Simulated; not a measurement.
# ZrPbO3 (model cell, started as cubic perovskite with Zr in the octahedra), mode at q = (-0.5, -0.5, -0.5) of 193.0i cm⁻¹, pattern of space group no. 167: energy from the parent against largest atomic shift, fitted and tested on a withheld row

System: ZrPbO3 (model cell, started as cubic perovskite with Zr in the octahedra), mode at q = (-0.5, -0.5, -0.5) of 193.0i cm⁻¹, pattern of space group no. 167, 2 Pb, 2 Zr and 6 O in the cell. Cell as run: a = 5.810, b = 5.810, c = 5.810 Å, angles 90.0, 60.0, 60.0°, 10 atoms. From the study “ZrPbO3 (model cell, started as cubic perovskite with Zr in the octahedra): following an unstable mode”.

Method: DFT LDA, scalar-relativistic, plane waves, PAW; PAW set soft_1. Settings shared by all rows: cutoff 420 eV. Each path keeps the symmetry of its pattern, so a lower phase may lie along a pattern not tried. Spin-orbit coupling is left out, which can matter for the heavy elements here. The starting cell was built on a prototype and not taken from a measurement, so the phase need not exist.

The table, with one value held back:

| largest atomic shift (Å) | energy from the parent (meV/atom) |
| --- | --- |
| 0 | 0.00 |
| 0.04 | -1.04 |
| 0.08 | -4.10 |
| 0.14 | -11.92 |
| 0.22 | -26.12 |
| 0.32 | -42.80 |
| 0.45 | ? |
| 0.6 | 32.43 |

**Question.** What energy from the parent should the row at largest atomic shift = 0.45 Å hold? Fit a suitable law to the other rows.

**Law.** Measured from the parent, where it is zero, the energy is expanded in even powers of the amplitude, as for a mode whose two signs are alike. In symbols, E = c2 u² + c4 u⁴ + c6 u⁶, with energy from the parent in meV/atom.

**Fit.** Least squares on 6 rows gives c2 = -653.952, c4 = 2399.46 and c6 = -924.151.

| largest atomic shift (Å) | computed | fit | computed − fit |
| --- | --- | --- | --- |
| 0.04 | -1.04 | -1.040 | 0.000 |
| 0.08 | -4.10 | -4.087 | -0.013 |
| 0.14 | -11.92 | -11.903 | -0.017 |
| 0.22 | -26.12 | -26.135 | 0.015 |
| 0.32 | -42.80 | -42.797 | -0.003 |
| 0.6 | 32.43 | 32.430 | 0.000 |

The quadratic term is negative, so the parent is unstable along this mode; the fit's minimum lies at u = 0.386 Å, 47.2 meV/atom down.

**Prediction.** At largest atomic shift = 0.45 Å the law predicts -41.706 meV/atom. The computed value is -42.43 meV/atom, 0.724 below the prediction (1.7 % of it). The row lies between fitted rows, so this is an interpolation. The miss is 67 times the rms residual of the fit, 0.011.

Measured cost of this study's runs, whether or not they are used above (LDA, ZrPbO3, cutoff 420 eV), all on 4 threads of Arm Neoverse V1, shared host:

| run | atoms | k-mesh | q-mesh | runs | wall time |
| --- | --- | --- | --- | --- | --- |
| SCF | 5 | 4×4×4 | – | 1 | 0.86 s |
| cell relaxation | 5 | 8×8×8 | – | 2 | 3.1 to 9.2 s each |
| DFPT phonons | 5 | 8×8×8 | – | 1 | 78 s |
| cell relaxation | 5 | 12×12×12 | – | 1 | 7.1 s |
| DFPT phonons | 5 | 12×12×12 | – | 1 | 3.5 min |
| DFPT phonons | 5 | 12×12×12 | 4×4×4 | 1 | 40 min |
| SCF | 10 | 8×8×8 | – | 16 | 3.5 to 9.5 s each |
| cell relaxation | 10 | 8×8×8 | – | 2 | 17 to 66 s each |
| DFPT phonons | 10 | 8×8×8 | – | 1 | 15 min |

[Hosts, paths, dates, database ids (printed as entryN), source tags and the programs' standing remarks are cut or masked in the printed files.]
